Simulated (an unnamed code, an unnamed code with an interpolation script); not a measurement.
**From a coarse GW mesh to bands everywhere: AcOCl (P4/nmm)**

Wanted: quasiparticle gap and band widths of AcOCl (P4/nmm) over the whole zone.

Program: the unnamed code. Level of theory: LDA, Wannier functions and G0W0, plane waves, PAW. Results are calculated unless marked as measured.

The database entry behind the starting cell is an old determination (1949), so it need not match the best structure at ambient conditions.

**1. Starting point**

It takes space group P4/nmm (No. 129, tetragonal). The conventional cell has a = 4.250 Å, b = 4.250 Å, c = 7.080 Å, α = 90.00°, β = 90.00°, γ = 90.00°. Nearest to Ac lie 4 O at 2.48 Å and 6 Cl at 3.26 to 3.82 Å. Nearest to Cl lie 6 Ac at 3.26 to 3.82 Å and 4 O at 3.32 Å. O has 4 Ac at 2.48 Å nearest. Farther neighbours and most contacts between anions are not listed.

Structure file:

```cif
data_structure
_symmetry_space_group_name_H-M 'P 1'
_symmetry_Int_Tables_number 1
_cell_length_a 4.2500
_cell_length_b 4.2500
_cell_length_c 7.0800
_cell_angle_alpha 90.000
_cell_angle_beta 90.000
_cell_angle_gamma 90.000
_cell_volume 127.88
loop_
_atom_site_label
_atom_site_type_symbol
_atom_site_fract_x
_atom_site_fract_y
_atom_site_fract_z
_atom_site_occupancy
Ac1 Ac 0.00000 0.50000 0.18000 1
Ac2 Ac 0.50000 0.00000 0.82000 1
Cl3 Cl 0.00000 0.50000 0.64000 1
Cl4 Cl 0.50000 0.00000 0.36000 1
O5 O 0.00000 0.00000 0.00000 1
O6 O 0.50000 0.50000 0.00000 1
```

The cell and positions come from the Crystallography Open Database and are kept as given unless a step says otherwise. Spin-orbit coupling is left out unless a step names it.

**2. LDA bands**

Levels along a band path, at the cheap level, show where the edges lie and whether the meshes to come will hold them.

This step: DFT, LDA, plane waves, PAW; PAW set dft+soft_1.

The input, input.yaml:

```yaml
crystal:
  lattice:
    - [4.25, 0.0, 0.0]
    - [0.0, 4.25, 0.0]
    - [0.0, 0.0, 7.08]
  atoms:
    - { symbol: Ac, position: [0.0, 0.5, 0.18] }
    - { symbol: Ac, position: [0.5, 0.0, 0.82] }
    - { symbol: Cl, position: [0.0, 0.5, 0.64] }
    - { symbol: Cl, position: [0.5, 0.0, 0.36] }
    - { symbol: O, position: [0.0, 0.0, 0.0] }
    - { symbol: O, position: [0.5, 0.5, 0.0] }
kpoints:
  mp_grid: { grid: [4, 4, 2] }
  band_path:
    path:
      - [[0.0, 0.0, 0.0], [0.0, 0.5, 0.0], [0.5, 0.5, 0.0], [0.0, 0.0, 0.0], [0.0, 0.0, 0.5], [0.0, 0.5, 0.5], [0.5, 0.5, 0.5], [0.0, 0.0, 0.5]]
      - [[0.0, 0.5, 0.0], [0.0, 0.5, 0.5]]
      - [[0.5, 0.5, 0.0], [0.5, 0.5, 0.5]]
    npoints: 10
hamiltonian:
  xc: lda
  pseudopotentials:
    kind: paw
    paw: { Cl: "soft_1/Cl.paw", O: "soft_1/O.paw" }
    xc_functional: pbe
scf:
  occupations: { method: fermi_dirac, width: 0.02 }
  n_extra_bands: 68
output:
  eigenvalues: true
  fatbands: true
  write_density: true
  write_potential: true
  elf: true
  volumetric_format: npy
```

Started as:

```
$ dft run input.yaml --threads 8 --pin off --max-ram 18432MiB --backend cpu --events-out ev --progress --plain --runs-dir out
```

Numbers of over 12 decimals in the logs are rounded to 6 here.

The log of the run:

```text
Ac: projections on atomic orbitals take those of the free atom [Xe 4f14] 5d10 5f0 6s2 6p6 6d1 7s2, of charge +0.00 (hamiltonian.pseudopotentials.projection_atoms); the dataset's partial waves leave at most 8.6e-6 of an orbital's norm unspanned inside its sphere
scf.n_extra_bands = 68 over 34 filled bands (N_el = 68.0): the run solves 102 bands
Engine: dft, x86_64-unknown-linux-gnu
Pseudopotentials: kind: paw
Pseudopotential: Ac, paw, valence charge 21, recommended cutoff 590 eV (normal), Ac.paw
Pseudopotential: Cl, paw, valence charge 7, recommended cutoff 420 eV (normal), soft_1/Cl.paw
Pseudopotential: O, paw, valence charge 6, recommended cutoff 420 eV (normal), soft_1/O.paw
Functional definition: SPW92
  exchange = slater_x
  correlation = pw_c
Crystal: 6 atoms, lattice volume = 127.883 Å³
Basis set: ecut = 590 eV, 4193 PW (Γ)
Bands: 102, of which v1, the nominal top of the filled ones, is band 34 counted from 1 (33 counted from 0)
Symmetry: 16 space group operations
Space group: P4/nmm (ITA 129), of the structure as read, at distance tolerance 5.0e-5 Å
k-points: 12 of 32
Non-local potential: Ac, projectors of the file, l = 0: 3, l = 1: 3, l = 2: 3, l = 3: 3
Non-local potential: Cl, projectors of the file, l = 0: 2, l = 1: 2, l = 2: 1
Non-local potential: O, projectors of the file, l = 0: 2, l = 1: 2, l = 2: 1
PAW form: soft (Blöchl's): semilocal exchange-correlation on the pseudo side does not see the compensation charge
PAW frozen core: Ac, regenerated for the run's functional, and the local potential with it (the file was generated under x = pbe(κ = 0.804, μ = 0.219515), c = pbe(β = 0.066725))
PAW frozen core: Cl, regenerated for the run's functional, and the local potential with it (the file was generated under x = pbe(κ = 0.804, μ = 0.219515), c = pbe(β = 0.066725))
PAW frozen core: O, regenerated for the run's functional, and the local potential with it (the file was generated under x = pbe(κ = 0.804, μ = 0.219515), c = pbe(β = 0.066725))
PAW one-centre angular grid: Ac, 590 points (default); XC on 64 Gauss nodes
PAW one-centre angular grid: Cl, 110 points (default); XC on 64 Gauss nodes
PAW one-centre angular grid: O, 110 points (default); XC on 64 Gauss nodes
Initial density: superposition of atomic densities (chi_scale 0.1, normalization cell, long waves kept (reshape's long-wave potential 0.03 eV rms))
Initial wavefunctions: pseudopotential atomic-orbital guess
Functional: x = slater, c = lda
SCF iter   1: F=—  HF=-34570.574335 eV  |F-HF|=—  |Δ(HF+E_count)|=         —  Δρ=6.96e-2  dr2=1.55e1  ethr=3.10e-3  ⟨swp⟩=7.7  Hψ=7117  notcnv=0  defer=447
preconditioner: auto → Resta (q_TF=auto, 2.456 Å⁻¹)  ε∞=1.9  [insulator: Δε(μ)=2.472 eV  Ē_g=22.648 eV  σ=0.020 eV  W_gap=1.00  n_scr=36 (ndim 8)  ℏωp=21.8 eV  f_vac=0.000  D(μ)=0.00/eV (n_scr^D=0)  ε∞_Penn≈1.9]
SCF iter   2: F=—  HF=-34566.802690 eV  |F-HF|=—  |Δ(HF+E_count)|=    3.77e0  Δρ=3.25e-2  dr2=3.93e0  ethr=3.10e-3  ⟨swp⟩=3.0  Hψ=1744  notcnv=0  defer=754
SCF iter   3: F=—  HF=-34565.603306 eV  |F-HF|=—  |Δ(HF+E_count)|=    1.20e0  Δρ=1.01e-2  dr2=5.94e-1  ethr=3.10e-3  ⟨swp⟩=2.2  Hψ=1438  notcnv=0  defer=752
SCF iter   4: F=—  HF=-34565.414466 eV  |F-HF|=—  |Δ(HF+E_count)|=   1.89e-1  Δρ=4.65e-3  dr2=3.99e-2  ethr=8.74e-4  ⟨swp⟩=2.5  Hψ=1255  notcnv=0  defer=748
SCF iter   5: F=—  HF=-34565.400828 eV  |F-HF|=—  |Δ(HF+E_count)|=   1.36e-2  Δρ=1.24e-3  dr2=1.70e-3  ethr=5.87e-5  ⟨swp⟩=2.2  Hψ=1135  notcnv=0  defer=748
SCF iter   6: F=—  HF=-34565.400460 eV  |F-HF|=—  |Δ(HF+E_count)|=   3.68e-4  Δρ=2.09e-4  dr2=3.68e-5  ethr=2.50e-6  ⟨swp⟩=2.0  Hψ=942  notcnv=0  defer=748
SCF iter   7: F=—  HF=-34565.400488 eV  |F-HF|=—  |Δ(HF+E_count)|=   2.76e-5  Δρ=4.29e-5  dr2=1.63e-6  ethr=5.41e-8  ⟨swp⟩=2.0  Hψ=969  notcnv=0  defer=748
SCF iter   8: F=-34565.400488 eV  HF=-34565.400488 eV  |F-HF|=1.89e-9  |Δ(HF+E_count)|=   4.16e-7  Δρ=5.53e-6  dr2=3.75e-8  ethr=1.47e-10  ⟨swp⟩=13.8  Hψ=10703  notcnv=0
SCF 1 converged in 8 iterations: F = -34565.400488 eV  dr2 = 3.75e-8
[...]
NSCF: frozen V_eff on 93 k-points
SCF converged after 8 iterations
Free energy (F): -34565.400488 eV
Harris-Foulkes:  -34565.400488 eV  (|F-HF|=1.89e-9)
Internal energy: -34565.400488 eV  (E = F + TS)
E sigma→0 (E₀):  -34565.400488 eV
Fermi energy:    10.955419 eV
--- Per-component energies (eV) ---
  E_band       = -1235.513760
  E_kinetic    = 1439.555910
  E_local      = -8467.901190  (includes V_loc(G=0)·N_el)
  E_nonlocal   = 1451.593753
  E_hartree    = 3092.771190
  E_xc         = -1584.000132
  E_vxc        = -868.810247  (∫ρ·V_xc dr)
  E_paw        = -24147.743935  (= ΣΔE_a)
  E_vpaw       = -975.495539  (= ΣTr[D̂ρ^β])
  E_aug_tail   = 0.001731  (compensation charges beyond the density's cutoff)
  E_ewald      = -6350.971835
  E_core_change = 1.294021  (= ΣΔE_core)
  E_smearing   = -0.000000  (= −TS)
  E_closure    = 0.000000  (closes the sum)
  Σ components = -34565.400488   (vs F -34565.400488, Δ=0.00e0)
--- Band table (eV; the first three rows and the last of 12) ---
  k-point 0: bands = [... 30 lower, 7.7230, 8.4583, 8.8787, 8.8787, 12.9648, 13.5552, 14.4452, 14.8325, ... 64 higher]
  k-point 1: bands = [... 30 lower, 7.7725, 7.9095, 8.8028, 8.8028, 13.8013, 13.9054, 14.5519, 14.9669, ... 64 higher]
  k-point 2: bands = [... 30 lower, 7.6303, 8.2817, 8.5332, 8.5531, 13.9710, 14.5411, 14.6926, 14.9729, ... 64 higher]
  k-point 11: bands = [... 30 lower, 8.3569, 8.3569, 8.6834, 8.6834, 15.3814, 15.3814, 15.5458, 15.5458, ... 64 higher]
```

Run time: 5.1 s. Hardware: 8 threads of AMD EPYC 9B45 (Zen 5), shared host; peak memory 1.8 GiB.

Numbers from this step:

* filled bands: 34
* gap: 4.064 eV
* valence top at: k = (0.300, 0.300, 0.500)
* conduction bottom at: Γ
* least direct gap: 4.086 eV

The gap is indirect, with the least direct gap 0.02 eV higher.

Valence density in the ac plane at fractional y = 0.000, with atoms of Ac and Cl and O within 0.2 Å of it. It is the smooth field of the valence electrons, not physical close to the nuclei.

Ten steps, logarithmic in the rise over the least value, from '0' (0 e/Å³) to '9' (21 e/Å³), each cell a mean:
```
76422233322356
54323455542235
32224688753222
11124789864211
11124789864211
00123577643110
00112445432100
00011221221000
00001110111000
00000112110000
00001122211000
00011233321100
00112444432100
00123444442110
00123443443110
00123444442110
00112344432100
00111233221100
11111111111111
22111100111112
43211000001134
65321111111246
76421122111357
```
Columns run along a (4.2 Å), rows up along c (7.1 Å). Atoms in or near the plane, at fractional coordinates: Ac at (0.50, 0.82), Cl at (0.50, 0.36), O at (0.00, 0.00).

ELF in the ac plane at fractional y = 0.000, with atoms of Ac and Cl and O within 0.2 Å of it. It is the smooth field of the valence electrons, not physical close to the nuclei.

Ten even steps from '0' (0.01) to '9' (0.87), each cell a mean:
```
68842578742697
99634777763379
86337621375247
42157400167313
10167400167410
00158743577400
00047877786200
00013566652000
00000122210000
00000122110000
00013677653100
00147999986300
00379999998620
01489975899730
01589852699730
00489976899720
00258999998410
00026899974100
22101466531012
76410112100256
98741000002589
78862000003798
47961134213796
```
Columns run along a (4.2 Å), rows up along c (7.1 Å). Atoms in or near the plane, at fractional coordinates: Ac at (0.50, 0.82), Cl at (0.50, 0.36), O at (0.00, 0.00).

**3. Wannier functions (Ac:6d Ac:5f Cl:3p O:2p) on 8×8×4**

Localised functions give a small Hamiltonian that interpolates between mesh points at no cost.

This step: maximally localised Wannier functions, LDA, plane waves, PAW; PAW set dft+soft_1.

input.yaml, the sections that differ from step 2:

```yaml
kpoints:
  mp_grid: { grid: [4, 4, 2] }
scf:
  occupations: { method: fixed }
  n_extra_bands: 68
output:
  wannier:
    kmesh: [8, 8, 4]
    projections:
      - { species: Ac, l: d, shell: 6 }
      - { species: Ac, l: f, shell: 5 }
      - { species: Cl, l: p, shell: 3 }
      - { species: O, l: p, shell: 2 }
    minimise: true
    write_hr: true
    seedname: w
    conv_tol: 1.0e-06
    max_iter: 20000
    stability_check: false
    disentanglement:
      window: [5.29, 20.44]
      frozen_window: [5.29, 13.46]
      conv_tol: 1.0e-08
# crystal, hamiltonian: as in step 2
```

The log of the run:

```text
[...]
Crystal: 6 atoms, lattice volume = 127.883 Å³
Basis set: ecut = 590 eV, 4193 PW (Γ)
Bands: 102, of which v1, the nominal top of the filled ones, is band 34 counted from 1 (33 counted from 0)
Symmetry: 16 space group operations
[...]
k-points: 12 of 32
[...]
SCF iter   1: F=—  HF=-34570.581314 eV  |F-HF|=—  |Δ(HF+E_count)|=         —  Δρ=7.05e-2  dr2=1.59e1  ethr=3.10e-3  ⟨swp⟩=6.4  Hψ=4428  notcnv=0  defer=766
[...]
SCF iter   9: F=-34565.400488 eV  HF=-34565.400488 eV  |F-HF|=1.41e-9  |Δ(HF+E_count)|=   2.14e-7  Δρ=3.66e-6  dr2=1.39e-8  ethr=1.47e-10  ⟨swp⟩=16.2  Hψ=12148  notcnv=0
SCF 1 converged in 9 iterations: F = -34565.400488 eV  dr2 = 1.39e-8
[...]
NSCF: frozen V_eff on 49 k-points
the Wannier pass solved 49 of the 256 points of its mesh, and has the states at the others by symmetry: states obtained by the crystal's operations at points that were solved too leave a residual of 8.07e-13 eV (read by the count's bands and the next), within 6.67e-6 eV
SCF converged after 9 iterations
Free energy (F): -34565.400488 eV
[...]
Internal energy: -34565.400488 eV  (E = F + TS)
E sigma→0 (E₀):  -34565.400488 eV
Fermi energy:    8.899996 eV
[...]
--- Band table (eV; the first three rows and the last of 12) ---
  k-point 0: bands = [... 30 lower, 7.7229, 8.4582, 8.8786, 8.8786, 12.9647, 13.5552, 14.4452, 14.8325, ... 64 higher]
  k-point 1: bands = [... 30 lower, 7.7724, 7.9095, 8.8027, 8.8027, 13.8013, 13.9054, 14.5519, 14.9669, ... 64 higher]
  k-point 2: bands = [... 30 lower, 7.6302, 8.2816, 8.5332, 8.5530, 13.9710, 14.5411, 14.6926, 14.9729, ... 64 higher]
  k-point 11: bands = [... 30 lower, 8.3569, 8.3569, 8.6833, 8.6833, 15.3814, 15.3814, 15.5458, 15.5458, ... 64 higher]
Wannier search: line search 1 of at most 20000: gauge-dependent spread (as the search counts it) 21.7551622 Å², largest recent change 2.6e0 Å² against conv_tol 1.0e-6 Å², 0 stops escaped
[...]
WARN: <dir> 3758 periodic images of 3718 elements of H(R) lie 4.88e-4 to 1.95e-3 Å beyond their element's nearest image, near the 9.77e-4 Å window within which an element is shared among its images; whether they share it moves the interpolated H(k) by 9.3e-3 eV (Frobenius norm, root mean square over the Brillouin zone); at the model's own mesh points H(k) does not change
```

Elapsed: 26 s, on 8 threads; peak memory 2.5 GiB; 2.5 min of CPU time.

Numbers from this step:

```yaml
gauge_invariant_spread: 63.90 Å²
diagonal_spread: 0.06325 Å²
off_diagonal_spread: 10.21 Å²
total_spread: 74.17 Å²
least_projectability: 0.3798
localisation_steps: 2066
disentanglement_steps: 710
r_m_s_interpolation_error: 6.42e-4 eV
r_m_s_error_near_the_gap: 6.97e-4 eV
```

Near the gap the model misses directly solved bands by 0.7 meV r.m.s. and by 5 meV at most in the window tested. This tests the starting bands, not the corrections carried with them.

Wannier functions, by row:

```csv
function,x (Å),y (Å),z (Å),spread (Å²),nearest atom,distance (Å)
1,0.001,2.128,0.607,1.875,Ac1,0.667
2,-0.004,2.124,2.137,2.578,Ac1,0.862
3,-0.001,2.121,2.137,2.577,Ac1,0.862
4,0.001,2.128,0.986,5.31,Ac1,0.288
5,0.532,1.661,1.417,1.974,Ac1,0.72
6,2.129,-0.001,6.473,1.875,Ac2,0.667
7,2.121,0.001,4.943,2.577,Ac2,0.862
8,2.124,0.003,4.943,2.578,Ac2,0.862
9,2.128,-0.001,6.094,5.309,Ac2,0.288
10,1.667,-0.536,5.664,1.976,Ac2,0.719
11,-0.301,2.735,1.413,2.098,Ac1,0.694
12,0.635,2.262,1.402,2.225,Ac1,0.662
13,-0.026,1.489,1.392,2.262,Ac1,0.648
14,-0.63,2.301,1.399,2.199,Ac1,0.666
15,0.011,2.133,1.004,1.65,Ac1,0.271
16,0.338,2.724,1.413,2.065,Ac1,0.702
17,-0.554,1.694,1.411,1.989,Ac1,0.715
18,2.726,-0.331,5.666,2.071,Ac2,0.7
19,1.489,0.016,5.688,2.263,Ac2,0.647
20,2.294,0.631,5.681,2.205,Ac2,0.665
21,2.269,-0.634,5.678,2.22,Ac2,0.662
22,2.133,-0.007,6.076,1.65,Ac2,0.271
23,1.687,0.55,5.668,1.986,Ac2,0.716
24,2.733,0.308,5.666,2.092,Ac2,0.696
25,0,2.125,4.457,1.453,Cl3,0.074
26,0,2.125,4.511,1.379,Cl3,0.02
27,0,2.125,4.511,1.379,Cl3,0.02
28,2.125,0,2.623,1.453,Cl4,0.074
29,2.125,0,2.569,1.379,Cl4,0.02
30,2.125,0,2.569,1.379,Cl4,0.02
31,0,0,0,1.208,O5,0
32,0,0,-0.092,1.432,O5,0.092
33,0,0,0.092,1.432,O5,0.092
34,2.125,2.125,0,1.208,O6,0
35,2.125,2.125,0.092,1.432,O6,0.092
36,2.125,2.125,-0.092,1.432,O6,0.092
```

Frozen up to 4.56 eV; above it the model need not follow the bands. Electronic bands along the path, in eV, zero at the valence-band top:

```csv
point,band 31,band 32,band 33,band 34,band 35,band 36,band 37,band 38
Γ,-1.18,-0.44,-0.02,-0.02,4.06,5.93,6.10,6.63
halfway,-1.27,-0.62,-0.37,-0.35,5.08,5.76,6.29,6.55
X,-1.06,-1.06,-0.44,-0.44,5.41,5.41,6.29,6.29
halfway,-0.69,-0.69,-0.32,-0.32,5.80,5.80,6.36,6.36
M,-0.62,-0.62,-0.19,-0.19,6.34,6.34,6.58,6.58
halfway,-0.94,-0.93,-0.56,0.00,5.93,5.99,6.12,6.54
Γ,-1.18,-0.44,-0.02,-0.02,4.06,5.93,6.10,6.63
halfway,-1.16,-0.69,-0.06,-0.06,4.31,5.72,5.99,6.38
Z,-1.13,-0.99,-0.10,-0.10,4.90,5.00,6.07,6.41
halfway,-1.29,-0.39,-0.36,-0.01,5.31,5.66,6.13,6.25
R,-0.67,-0.67,-0.48,-0.48,5.49,5.49,6.65,6.65
halfway,-0.59,-0.59,-0.31,-0.31,6.00,6.00,6.75,6.75
A,-0.54,-0.54,-0.22,-0.22,6.48,6.48,6.82,6.82
halfway,-0.88,-0.47,-0.31,-0.01,5.95,6.16,6.34,6.34
Z,-1.13,-0.99,-0.10,-0.10,4.90,5.00,6.07,6.41
jump to X,-1.06,-1.06,-0.44,-0.44,5.41,5.41,6.29,6.29
halfway,-0.84,-0.84,-0.46,-0.46,5.45,5.45,6.61,6.61
R,-0.67,-0.67,-0.48,-0.48,5.49,5.49,6.65,6.65
jump to M,-0.62,-0.62,-0.19,-0.19,6.34,6.34,6.58,6.58
halfway,-0.62,-0.62,-0.21,-0.21,6.52,6.52,6.56,6.56
A,-0.54,-0.54,-0.22,-0.22,6.48,6.48,6.82,6.82
```

The same for Kohn-Sham, solved directly:

```csv
point,band 31,band 32,band 33,band 34,band 35,band 36,band 37,band 38
Γ,-1.18,-0.44,-0.02,-0.02,4.06,4.65,5.54,5.93
X,-1.06,-1.06,-0.44,-0.44,5.41,5.41,5.91,5.91
M,-0.62,-0.62,-0.19,-0.19,5.96,5.96,6.57,6.57
Γ,-1.18,-0.44,-0.02,-0.02,4.06,4.65,5.54,5.93
Z,-1.13,-0.99,-0.10,-0.10,4.90,5.00,5.65,6.07
R,-0.67,-0.67,-0.48,-0.48,5.47,5.47,6.65,6.65
A,-0.54,-0.54,-0.22,-0.22,6.48,6.48,6.64,6.64
Z,-1.13,-0.99,-0.10,-0.10,4.90,5.00,5.65,6.07
X,-1.06,-1.06,-0.44,-0.44,5.41,5.41,5.91,5.91
R,-0.67,-0.67,-0.48,-0.48,5.47,5.47,6.65,6.65
M,-0.62,-0.62,-0.19,-0.19,5.96,5.96,6.57,6.57
A,-0.54,-0.54,-0.22,-0.22,6.48,6.48,6.64,6.64
```

(Continued in part 2 of 2.)

[Paths, hosts, dates, memory and timing lines, banners, echoed tables and standing remarks are left out of the program output.]

[Logs are printed without paths, hosts, clocks, repeated set-up lines and the standing remarks that a program may print on its own settings, such as how far it seeks lower states.]

[Runs of the session that timed out or met a known fault of the program may be left out.]

[Hosts, paths, dates, database ids (printed as entryN), source tags and the programs' standing remarks are cut or masked in the printed files.]
